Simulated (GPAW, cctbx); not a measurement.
# By hand: from a DFT structure factor to an extinction distance in Ca3GeO

Ca3GeO, Pm-3m (no. 221), a = 4.7461 Å, b = 4.7461 Å, c = 4.7461 Å, α = 90.00°, β = 90.00°, γ = 90.00°.

| atom | mult. | x | y | z |
| --- | --- | --- | --- | --- |
| Ge1 | 1 | 0 | 0 | 0 |
| Ca1 | 3 | 0 | 1/2 | 1/2 |
| O1 | 1 | 1/2 | 1/2 | 1/2 |

The structure was built from the perovskite structure type, with a starting volume within about 10 % of a database entry's, and then relaxed; it need not be the stable form.

A DFT run (GPAW, PBE, 550 eV, 5×5×5 k-points, Fermi–Dirac width 0.1 eV) gives the static X-ray structure factor of 011 as 18.681 e for the conventional cell; superposed free atoms give 18.236 e. **Problem.** Find the Fourier component V of the crystal potential and the two-beam extinction distance at 200 kV in both cases.

### 1. Geometry

The cell volume is Ω = 106.91 Å³ and d(011) = 3.3560 Å, so g = 1/d = 0.2980 Å⁻¹.

### 2. The nuclei

Electrons feel nuclei as well as electrons, so the nuclear charges are summed with the same phases.

Phase sums Σ exp(2πi h·x), turned so that the total is real and positive: Ge +1.000, Ca -1.000, O +1.000. Then F_Z = 32 × (+1.000) + 20 × (-1.000) + 8 × (+1.000) = 20.00 e. The electron term has the same sign for this reflection.

### 3. Mott–Bethe

Poisson's equation, term by term, gives V = (e/4πε₀)(F_Z − F)/(πΩg²), with e/4πε₀ = 14.3996 V Å.

The prefactor is 14.3996 × 3.3560²/(π × 106.91) = 0.48289 V per electron. Free atoms: (20.00 − 18.236) × 0.48289 = 0.852 V. Crystal: (20.00 − 18.681) × 0.48289 = 0.637 V. F changes by +2.44 % and V by -25.2 %: the same 0.45 e is measured against F_Z − F = 1.8 e in place of F = 18.2 e.

### 4. Extinction distance

In the two-beam case ξ = 1/(λU) with U = 2γm₀eV/h², that is ξ = 150.41 V Å²/(γλV).

At 200 kV, λ = 0.02508 Å and γ = 1.3914. Free atoms: ξ = 5060 Å. Crystal: ξ = 6767 Å. The thickness fringes go as sin²(πt/ξ), so the two patterns slip by a quarter of a period when t|1/ξ₁ − 1/ξ₀| = 1/4, at t ≈ 501 nm. Thermal motion, absorption and many-beam coupling, left out here, change a real pattern.

### 5. Answer

V(011) is 0.64 V against 0.85 V, and ξ is 6767 against 5060 Å. Limits: static atoms, two beams.

What the underlying runs cost (Ca3GeO), on shared hosts:

| program | run | level | atoms | k-mesh | cutoff | hardware | wall time |
| --- | --- | --- | --- | --- | --- | --- | --- |
| GPAW | relaxation | PBE | 5 | 4×4×4 | 900 eV | 4 MPI ranks of Arm Neoverse V1 | 42 s |
| GPAW | SCF and density | PBE | 5 | 5×5×5 | 550 eV | 4 MPI ranks of Arm Neoverse V1 | 9.6 s |
| cctbx | structure factors | – | – | – | – | 1 thread of Arm Neoverse V1 | 0.29 s |

Each time is that of one step. Some steps read the files of earlier runs, which need not all be listed here.
